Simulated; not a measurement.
Entries from a set of simulations; values are calculated unless marked as measured.

Convergence of a linear-scaling basis for 60-degree dislocation dipole in Si (shuffle set) (120 atoms). The cell holds 120 atoms: 120 Si. Its edges and angles: a = 33.258 Å, b = 18.911 Å, c = 3.840 Å, α = 92.9°, β = 90.0°, γ = 85.0°. It derives from Si (diamond-structure). diamond-structure Si (a = 5.431 A), x, y, z along [11-2], [111], [1-10], 5 x 2 x 1 periods; two opposite 60-degree dislocations along z, half a cell apart on one glide plane, laid by the isotropic elastic field summed over images, cell tilted by half the Burgers vector; not relaxed, displaced by a Gaussian of 0.02 A. The calculation used Kohn-Sham DFT, PBE, PAW (set soft_2), plane waves (and 3 further levels or steps), with cutoff 420 eV, 1×1×4 k-mesh, Gaussian occupations, smearing width 0.025 eV, threads 4, repeats 1×1×1, PAW set soft 2 in one of its runs. The free energy per atom is -635.6862 eV/atom and the density is 2.329 g/cm³. The pressure is 2.827 GPa and the r.m.s. force component is 0.7439 eV/Å. The wall time of the 10 DFT runs is 48 min. It took 11 runs, 48 min in all on 4 threads of Arm Neoverse V1, shared host (the runs of this entry). Against plane waves at 420 eV, the forces differ by 0.20 meV/Å (0.026 %) with support functions medium, and by 0.09 meV/Å in the closest run (support functions medium, radius 6.09 Å). Differences between support functions and plane waves include what basis error the plane-wave run still has. The program's warnings: slots ram shed. 2 levels are partly filled, by over 2 % (on the run's k-points): no clear gap opens at this level. Levels of broken or missing bonds inside a gap of the host would look the same. The geometry was built by rule, was displaced at random and isn't relaxed at this level: its force components are 0.74 eV/Å r.m.s. The host structure and its lattice constant were typed by rule, without a check against the phase diagram.

[Hosts, paths, dates, database ids (printed as entryN), source tags and the programs' standing remarks are cut or masked in the printed files.]
